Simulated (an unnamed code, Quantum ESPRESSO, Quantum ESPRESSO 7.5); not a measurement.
**honeycomb InAs, 1 layer: simulated STM images**

Wanted: constant-height and constant-current maps of honeycomb InAs, 1 layer.

Program: Quantum ESPRESSO 7.5. Level of theory: plane-wave DFT, PBE, GBRV ultrasoft pseudopotentials (geometry and cross-check by the unnamed code with PAW datasets; geometry under PBE). Results are calculated unless marked as measured.

**1. The structure**

The cell holds 2 atoms: 1 As and 1 In. Its edges and angles: a = 4.360 Å, b = 4.360 Å, c = 16.660 Å, α = 90.0°, β = 90.0°, γ = 120.0°. It derives from InAs. Vacuum lies along c.

This sheet is a model structure: its symmetry is held, and its stability is not tested here.

**2. Relaxation with the unnamed code**

A relaxation in the unnamed code fixes the structure of this slab for the runs on it.

File input.yaml:

```yaml
crystal:
  lattice:
    - [4.36, 0.0, 0.0]
    - [-2.18, 3.7758707605, 0.0]
    - [0.0, 0.0, 16.66]
  atoms:
    - { symbol: As, position: [0.6666666667, 0.3333333333, 0.4801920768] }
    - { symbol: In, position: [0.3333333333, 0.6666666667, 0.5198079232] }
kpoints:
  mp_grid: { grid: [6, 6, 1] }
hamiltonian:
  xc: pbe
scf:
  occupations: { method: fermi_dirac, width: 0.05 }
  convergence: { dr2_threshold: 1.0e-08 }
relax:
  f_tol: 0.02
output:
  write_potential: true
  write_density: true
  volumetric_format: npy
```

The run is started by

```
dft run input.yaml --threads 2 --pin off --max-ram 4096MiB --backend cpu --events-out ev --progress --plain --runs-dir out
```

Numbers of over 12 decimals in the logs are rounded to 6 here.

The program printed:

```text
Engine: dft, aarch64-unknown-linux-gnu
Pseudopotentials: kind: paw
Pseudopotential: As, paw, valence charge 15, recommended cutoff 420 eV (normal), As.paw
Pseudopotential: In, paw, valence charge 13, recommended cutoff 420 eV (normal), In.paw
Functional definition: PBE
  parameter kappa = 0.804
  parameter beta = 0.066725
  exchange = pbe_x(kappa = kappa, mu = beta*pi^2/3)
  correlation = pbe_c(beta = beta)
Crystal: 2 atoms, lattice volume = 274.270 Å³
Basis set: ecut = 420 eV, 5413 PW (Γ), exchange–correlation on 60×60×240 points (8 copies of the dense FFT grid, shifted against one another)
Bands: 18, of which v1, the nominal top of the filled ones, is band 14 counted from 1 (13 counted from 0)
Symmetry: 6 space group operations
Space group: P3m1 (ITA 156), of the structure as read, at distance tolerance 6.5e-5 Å
k-points: 7 of 36 (time reversal used)
Non-local potential: As, projectors of the file, l = 0: 2, l = 1: 2, l = 2: 3, l = 3: 1
Non-local potential: In, projectors of the file, l = 0: 2, l = 1: 2, l = 2: 2, l = 3: 2
PAW form: soft (Blöchl's): semilocal exchange-correlation on the pseudo side does not see the compensation charge
PAW one-centre angular grid: As, 590 points (default); XC on 64 Gauss nodes
PAW one-centre angular grid: In, 590 points (default); XC on 64 Gauss nodes
Initial density: superposition of atomic densities (neutral atoms: chi_scale 0, normalization atom), corrected by the library's trained network
Initial wavefunctions: pseudopotential atomic-orbital guess
Functional: x = pbe(κ = 0.804, μ = 0.219515), c = pbe(β = 0.066725)
SCF iter   1: F=—  HF=-10453.652844 eV  |F-HF|=—  |Δ(HF+E_count)|=         —  Δρ=1.63e-3  dr2=1.10e-2  ethr=1.77e-3  ⟨swp⟩=7.1  Hψ=707  notcnv=0
preconditioner: auto → Resta (q_TF=auto, 1.865 Å⁻¹)  ε∞=1.5  [insulator: Δε(μ)=0.754 eV  Ē_g=13.619 eV  σ=0.050 eV  W_gap=1.00  n_scr=38 (ndim 8)  ℏωp=9.5 eV  f_vac=0.722  D(μ)=0.00/eV (n_scr^D=0)  ε∞_Penn≈1.5  vacuum switching on, ρ_ref=1.3e-2 e/Å³]
SCF iter   2: F=—  HF=-10453.654896 eV  |F-HF|=—  |Δ(HF+E_count)|=   2.05e-3  Δρ=6.91e-4  dr2=1.66e-3  ethr=3.93e-5  ⟨swp⟩=3.0  Hψ=277  notcnv=0
SCF iter   3: F=—  HF=-10453.656612 eV  |F-HF|=—  |Δ(HF+E_count)|=   1.72e-3  Δρ=2.40e-4  dr2=5.10e-4  ethr=5.95e-6  ⟨swp⟩=3.6  Hψ=252  notcnv=0
SCF iter   4: F=—  HF=-10453.656754 eV  |F-HF|=—  |Δ(HF+E_count)|=   1.43e-4  Δρ=1.04e-4  dr2=9.17e-5  ethr=1.82e-6  ⟨swp⟩=2.3  Hψ=218  notcnv=0
SCF iter   5: F=—  HF=-10453.656776 eV  |F-HF|=—  |Δ(HF+E_count)|=   2.19e-5  Δρ=3.76e-5  dr2=5.21e-6  ethr=3.27e-7  ⟨swp⟩=3.1  Hψ=239  notcnv=0
SCF iter   6: F=—  HF=-10453.656816 eV  |F-HF|=—  |Δ(HF+E_count)|=   4.00e-5  Δρ=1.10e-5  dr2=4.10e-7  ethr=1.86e-8  ⟨swp⟩=2.1  Hψ=173  notcnv=0
SCF iter   7: F=—  HF=-10453.656817 eV  |F-HF|=—  |Δ(HF+E_count)|=   8.31e-7  Δρ=2.81e-6  dr2=2.04e-8  ethr=1.46e-9  ⟨swp⟩=2.9  Hψ=220  notcnv=0
SCF iter   8: F=-10453.656817 eV  HF=-10453.656817 eV  |F-HF|=1.17e-8  |Δ(HF+E_count)|=   3.13e-8  Δρ=8.28e-7  dr2=1.60e-9  ethr=3.57e-11  ⟨swp⟩=8.4  Hψ=739  notcnv=0
SCF 1 converged in 8 iterations: F = -10453.656817 eV  dr2 = 1.60e-9
  greatest PAW one-centre occupation: 0.999 electrons in one spin orbital (limit 2), on the As atom at site 0 (counted from 0), in its partial waves of l = 2
relax step   1: F+E_penalty+E_count = -10453.65681728 eV  Δ(F+E_penalty+E_count) = +0.000e0 eV  max|allowed force component| = 1.264e-2 eV/Å  Δτ_max = 0.0000 Å  (8 SCF iters, accepted)
NSCF: frozen V_eff on 7 k-points
the band table was solved once a step of the walk had ended and its energy, with any forces and stress, was formed, with the checks that follow a solve (974 applications of the Hamiltonian). They found nothing against the state; the energy, forces and stress were not computed again (output.eigenvalues in the input reference)
SCF converged after 8 iterations
Free energy (F): -10453.656817 eV
Harris-Foulkes:  -10453.656817 eV  (|F-HF|=1.17e-8)
Internal energy: -10453.656782 eV  (E = F + TS)
E sigma→0 (E₀):  -10453.656799 eV
Entropy (-TS):   -0.000036 eV (-0.018 meV/atom)
Fermi energy:    -2.101536 eV
--- Per-component energies (eV) ---
  E_band       = -585.292555
  E_kinetic    = 343.866276
  E_local      = -12264.443608  (includes V_loc(G=0)·N_el)
  E_nonlocal   = -303.922907
  E_hartree    = 5942.931861
  E_xc         = -293.285560
  E_vxc        = -176.697871  (∫ρ·V_xc dr)
  E_paw        = -5989.228921  (= ΣΔE_a)
  E_vpaw       = -69.957496  (= ΣTr[D̂ρ^β])
  E_aug_tail   = 0.000035  (compensation charges beyond the density's cutoff)
  E_ewald      = 2110.426043
  E_smearing   = -0.000036  (= −TS)
  E_closure    = -0.000000  (closes the sum)
  Σ components = -10453.656817   (vs F -10453.656817, Δ=0.00e0)
--- Forces (eV/Å), atoms counted from 1 ---
  atom   1  As     0.00000000     0.00000000    -0.01263636
  atom   2  In     0.00000000    -0.00000000     0.01263699
  max |Σ_I F_I| component: 6.33e-7 eV/Å
--- Band table (eV; the first three rows and the last of 7) ---
  k-point 0: bands = [... 10 lower, -12.8596, -4.7536, -2.5317, -2.5317, -1.7395, 0.7560, 2.4489, 2.4489]
  k-point 1: bands = [... 10 lower, -12.6566, -5.2061, -3.6296, -2.9110, -0.4747, 0.9262, 2.1410, 2.7094]
  k-point 2: bands = [... 10 lower, -12.1542, -6.7153, -3.4981, -3.3582, -0.4295, 0.5328, 2.6790, 3.5447]
  k-point 6: bands = [... 10 lower, -11.6439, -7.4930, -5.0441, -2.5347, -0.7076, 2.6080, 3.1236, 3.6994]
--- Relaxed structure (1 steps of the walk, 1 accepted, 0 SCFs on fresh bases) ---
  F+E_penalty+E_count = -10453.65681728 eV   max|allowed force component| = 1.264e-2 eV/Å
  atoms:
    - { symbol: As, position: [0.666667, 0.333333, 0.4801920768] }
    - { symbol: In, position: [0.333333, 0.666667, 0.5198079232] }
```

It took 4.7 s on 2 threads of Arm Neoverse N1, shared host; peak memory 0.43 GiB; 9 s of CPU time.

No atom moved by 0.005 Å in the relaxation.

This step gave:

| Quantity | Value |
| --- | --- |
| free energy | -10453.6568 eV |
| Fermi energy | -2.102 eV |
| gap by band count | 0.7922 eV |
| symmetry operations | 6 |

**3. SCF with pw.x**

The faces differ, yet the run goes without a dipole correction: the window maps sit close to the surface, but its vacuum levels are no clean work functions.

Level of this step: plane-wave DFT, PBE, GBRV ultrasoft pseudopotentials (Quantum ESPRESSO 7.5).

File scf.in:

```
&control
  prefix = 'scf'
  outdir = './out'
  pseudo_dir = './pseudo'
  calculation = 'scf'
  tprnfor = .true.
/
&system
  ibrav = 0
  nat = 2
  ntyp = 2
  ecutwfc = 40
  ecutrho = 200
  occupations = 'smearing'
  smearing = 'gaussian'
  degauss = 0.01
/
&electrons
  conv_thr = 1e-07
  mixing_beta = 0.4
  electron_maxstep = 120
  mixing_mode = 'local-TF'
/
ATOMIC_SPECIES
  As  74.9216  as_pbe_v1.uspp.F.UPF
  In  114.8180  in_pbe_v1.4.uspp.F.UPF
CELL_PARAMETERS angstrom
  4.35999999999991 0.00000000000000 0.00000000000000
  -2.17999999999996 3.77587076050008 0.00000000000000
  0.00000000000000 0.00000000000000 16.66000000000000
ATOMIC_POSITIONS crystal
  As  0.666666666667 0.333333333333 0.480192076800
  In  0.333333333333 0.666666666667 0.519807923200
K_POINTS automatic
  6 6 1 0 0 0
```

The run is started by

```
OMP_NUM_THREADS=1 mpirun -n 2 pw.x -nk 2 -in scf.in > scf.out
```

The program printed:

```text
Program PWSCF v.7.5 starts
[citation notice left out]

     Parallel version (MPI & OpenMP), running on       2 processor cores
     Number of MPI processes:                 2
     Threads/MPI process:                     1

     MPI processes distributed on     1 nodes
[...]
Current dimensions of program PWSCF are:
     Max number of different atomic species (ntypx) = 10
     Max number of k-points (npk) =  40000
     Max angular momentum in pseudopotentials (lmaxx) =  4
     Message from routine setup:
     using ibrav=0 with symmetry is DISCOURAGED, use correct ibrav instead

     K-points division:     npool     =       2
     Subspace diagonalization in iterative solution of the eigenvalue problem:
     a serial algorithm will be used

     G-vector sticks info
     --------------------
     sticks:   dense  smooth     PW     G-vecs:    dense   smooth      PW
     Sum         931     745    211                88479    63271    9927

     Using Slab Decomposition

     bravais-lattice index     =            0
     lattice parameter (alat)  =       8.2392  a.u.
     unit-cell volume          =    1850.8670 (a.u.)^3
     number of atoms/cell      =            2
     number of atomic types    =            2
     number of electrons       =        18.00
     number of Kohn-Sham states=           13
     kinetic-energy cutoff     =      40.0000  Ry
     charge density cutoff     =     200.0000  Ry
     scf convergence threshold =      1.0E-07
     mixing beta               =       0.4000
     number of iterations used =            8  local-TF  mixing
     Exchange-correlation=  SLA  PW   PBX  PBC
                           (   1   4   3   4   0   0   0)

     celldm(1)=   8.239206  celldm(2)=   0.000000  celldm(3)=   0.000000
     celldm(4)=   0.000000  celldm(5)=   0.000000  celldm(6)=   0.000000

     crystal axes: (cart. coord. in units of alat)
               a(1) = (   1.000000   0.000000   0.000000 )
               a(2) = (  -0.500000   0.866025   0.000000 )
               a(3) = (   0.000000   0.000000   3.821101 )

     reciprocal axes: (cart. coord. in units 2 pi/alat)
               b(1) = (  1.000000  0.577350 -0.000000 )
               b(2) = (  0.000000  1.154701  0.000000 )
               b(3) = (  0.000000 -0.000000  0.261705 )

     PseudoPot. # 1 for As read from file:
     ./pseudo/as_pbe_v1.uspp.F.UPF
     Pseudo is Ultrasoft + core correction, Zval =  5.0
     Generated by new atomic code, or converted to UPF format
     Using radial grid of  875 points,  6 beta functions with:
                l(1) =   0
                l(2) =   0
                l(3) =   1
                l(4) =   1
                l(5) =   2
                l(6) =   2
     Q(r) pseudized with  8 coefficients,  rinner =    1.300   1.300   1.300
                                                       1.300   1.300

     PseudoPot. # 2 for In read from file:
     ./pseudo/in_pbe_v1.4.uspp.F.UPF
     Pseudo is Ultrasoft + core correction, Zval = 13.0
     Generated by new atomic code, or converted to UPF format
     Using radial grid of  889 points,  6 beta functions with:
                l(1) =   0
                l(2) =   0
                l(3) =   1
                l(4) =   1
                l(5) =   2
                l(6) =   2
     Q(r) pseudized with  6 coefficients,  rinner =    1.400   1.400   1.400
                                                       1.400   1.400

     atomic species   valence    mass     pseudopotential
     As                5.00    74.92160     As( 1.00)
     In               13.00   114.81800     In( 1.00)

      6 Sym. Ops. (no inversion) found

   Cartesian axes

     site n.     atom                  positions (alat units)
         1        As     tau(   1) = (   0.5000000   0.2886751   1.8348624  )
         2        In     tau(   2) = (  -0.0000000   0.5773503   1.9862385  )

     number of k points=     7  Gaussian smearing, width (Ry)=  0.0100
                       cart. coord. in units 2pi/alat
        k(    1) = (   0.0000000   0.0000000   0.0000000), wk =   0.0555556
        k(    2) = (   0.0000000   0.1924501   0.0000000), wk =   0.3333333
        k(    3) = (   0.0000000   0.3849002   0.0000000), wk =   0.3333333
        k(    4) = (   0.0000000  -0.5773503   0.0000000), wk =   0.1666667
        k(    5) = (   0.1666667   0.2886751   0.0000000), wk =   0.3333333
        k(    6) = (   0.1666667   0.4811252   0.0000000), wk =   0.6666667
        k(    7) = (   0.3333333   0.5773503   0.0000000), wk =   0.1111111

     Dense  grid:    88479 G-vectors     FFT dimensions: (  40,  40, 144)

     Smooth grid:    63271 G-vectors     FFT dimensions: (  36,  36, 128)

     Initial potential from superposition of free atoms

     starting charge      16.4998, renormalised to      18.0000

     negative rho (up, down):  3.616E-04 0.000E+00
     Starting wfcs are   13 randomized atomic wfcs

     Self-consistent Calculation

     iteration #  1     ecut=    40.00 Ry     beta= 0.40
     Davidson diagonalization with overlap
     ethr =  1.00E-02,  avg # of iterations =  8.9

     negative rho (up, down):  1.407E-02 0.000E+00

     total energy              =    -173.98662287 Ry
     estimated scf accuracy    <       2.47416645 Ry

     iteration #  2     ecut=    40.00 Ry     beta= 0.40
[...]
negative rho (up, down):  4.818E-02 0.000E+00

[...]
total energy              =    -173.59150474 Ry
     estimated scf accuracy    <       0.95658178 Ry

     iteration #  3     ecut=    40.00 Ry     beta= 0.40
[...]
negative rho (up, down):  6.465E-02 0.000E+00

[...]
total energy              =    -173.72694783 Ry
     estimated scf accuracy    <       0.06849935 Ry

     iteration #  4     ecut=    40.00 Ry     beta= 0.40
[...]
negative rho (up, down):  6.928E-02 0.000E+00

[...]
total energy              =    -173.72693476 Ry
     estimated scf accuracy    <       0.02238333 Ry

     iteration #  5     ecut=    40.00 Ry     beta= 0.40
[...]
negative rho (up, down):  6.700E-02 0.000E+00

[...]
total energy              =    -173.72947403 Ry
     estimated scf accuracy    <       0.01024690 Ry

     iteration #  6     ecut=    40.00 Ry     beta= 0.40
[...]
negative rho (up, down):  4.799E-02 0.000E+00

[...]
total energy              =    -173.72501720 Ry
     estimated scf accuracy    <       0.00731842 Ry

     iteration #  7     ecut=    40.00 Ry     beta= 0.40
[...]
negative rho (up, down):  3.154E-02 0.000E+00

[...]
total energy              =    -173.72475184 Ry
     estimated scf accuracy    <       0.00249473 Ry

     iteration #  8     ecut=    40.00 Ry     beta= 0.40
[...]
negative rho (up, down):  1.657E-02 0.000E+00

[...]
total energy              =    -173.72440420 Ry
     estimated scf accuracy    <       0.00080900 Ry

     iteration #  9     ecut=    40.00 Ry     beta= 0.40
[...]
negative rho (up, down):  5.167E-03 0.000E+00

[...]
total energy              =    -173.72418018 Ry
     estimated scf accuracy    <       0.00055071 Ry

     iteration # 10     ecut=    40.00 Ry     beta= 0.40
[...]
negative rho (up, down):  1.368E-03 0.000E+00

[...]
total energy              =    -173.72424841 Ry
     estimated scf accuracy    <       0.00005267 Ry

     iteration # 11     ecut=    40.00 Ry     beta= 0.40
[...]
negative rho (up, down):  5.575E-04 0.000E+00

[...]
total energy              =    -173.72426364 Ry
     estimated scf accuracy    <       0.00002111 Ry

     iteration # 12     ecut=    40.00 Ry     beta= 0.40
[...]
negative rho (up, down):  2.530E-04 0.000E+00

[...]
total energy              =    -173.72426237 Ry
     estimated scf accuracy    <       0.00000201 Ry

     iteration # 13     ecut=    40.00 Ry     beta= 0.40
[...]
negative rho (up, down):  2.239E-04 0.000E+00

[...]
total energy              =    -173.72426340 Ry
     estimated scf accuracy    <       0.00000045 Ry

     iteration # 14     ecut=    40.00 Ry     beta= 0.40
[...]
negative rho (up, down):  2.160E-04 0.000E+00

[...]
total energy              =    -173.72426368 Ry
     estimated scf accuracy    <       0.00000015 Ry

     iteration # 15     ecut=    40.00 Ry     beta= 0.40
[...]
negative rho (up, down):  2.319E-04 0.000E+00

[...]
End of self-consistent calculation

          k = 0.0000 0.0000 0.0000 (  7917 PWs)   bands (ev):

   -16.8283 -16.7213 -16.7213 -16.6410 -16.6410 -13.1102  -4.9986  -2.7746
    -2.7746  -1.9937   0.5117   2.1192   2.2464

          k = 0.0000 0.1925 0.0000 (  7919 PWs)   bands (ev):

   -16.8246 -16.7296 -16.7165 -16.6449 -16.6331 -12.9065  -5.4523  -3.8772
    -3.1564  -0.7259   0.6809   1.8846   2.3859

          k = 0.0000 0.3849 0.0000 (  7890 PWs)   bands (ev):

   -16.8284 -16.7354 -16.7104 -16.6517 -16.6131 -12.4018  -6.9676  -3.7469
    -3.6041  -0.6785   0.2848   2.4240   3.2831

          k = 0.0000-0.5774 0.0000 (  7918 PWs)   bands (ev):

   -16.8358 -16.7336 -16.7087 -16.6548 -16.6017 -12.0648  -7.7393  -3.9911
    -3.1919  -1.0449  -0.0343   3.0760   3.8648

          k = 0.1667 0.2887 0.0000 (  7896 PWs)   bands (ev):

   -16.8234 -16.7367 -16.7122 -16.6490 -16.6203 -12.5458  -6.5014  -3.9775
    -3.6954  -0.2604   1.1528   1.7467   2.7038

          k = 0.1667 0.4811 0.0000 (  7899 PWs)   bands (ev):

   -16.8277 -16.7360 -16.7114 -16.6522 -16.6080 -12.0756  -7.5519  -4.6795
    -3.1080  -0.7591   1.1207   2.8695   3.2338

[...]
the Fermi energy is    -2.3694 ev

!    total energy              =    -173.72426364 Ry
     estimated scf accuracy    <       0.00000005 Ry
     smearing contrib. (-TS)   =      -0.00000016 Ry
     internal energy E=F+TS    =    -173.72426349 Ry

     The total energy is F=E-TS. E is the sum of the following terms:
     one-electron contribution =    -330.81984194 Ry
     hartree contribution      =     171.54429817 Ry
     xc contribution           =     -69.24919755 Ry
     ewald contribution        =      54.80047782 Ry

     convergence has been achieved in  15 iterations

     negative rho (up, down):  2.319E-04 0.000E+00

     Forces acting on atoms (cartesian axes, Ry/au):

     atom    1 type  1   force =     0.00000000    0.00000000   -0.00098917
     atom    2 type  2   force =     0.00000000    0.00000000    0.00098917

     Total force =     0.001399     Total SCF correction =     0.000807
     SCF correction compared to forces is large: reduce conv_thr to get better values

[...]
=------------------------------------------------------------------------------=
   JOB DONE.
=------------------------------------------------------------------------------=
```

Hardware: 2 MPI ranks.

Numbers from this step:

- free energy: -2363.6390 eV
- Fermi energy: -2.369 eV

[end of part 1 of 3]

[Logs are printed without paths, hosts, clocks, repeated set-up lines and the standing remarks that a program may print on its own settings, such as how far it seeks lower states.]

[Hosts, paths, dates, database ids (printed as entryN), source tags and the programs' standing remarks are cut or masked in the printed files.]

[Maps of the electrostatic potential energy from the unnamed code leave out the sawtooth potential of an applied field or a dipole correction, so their vacuum need not be flat; planar profiles and work functions include it.]
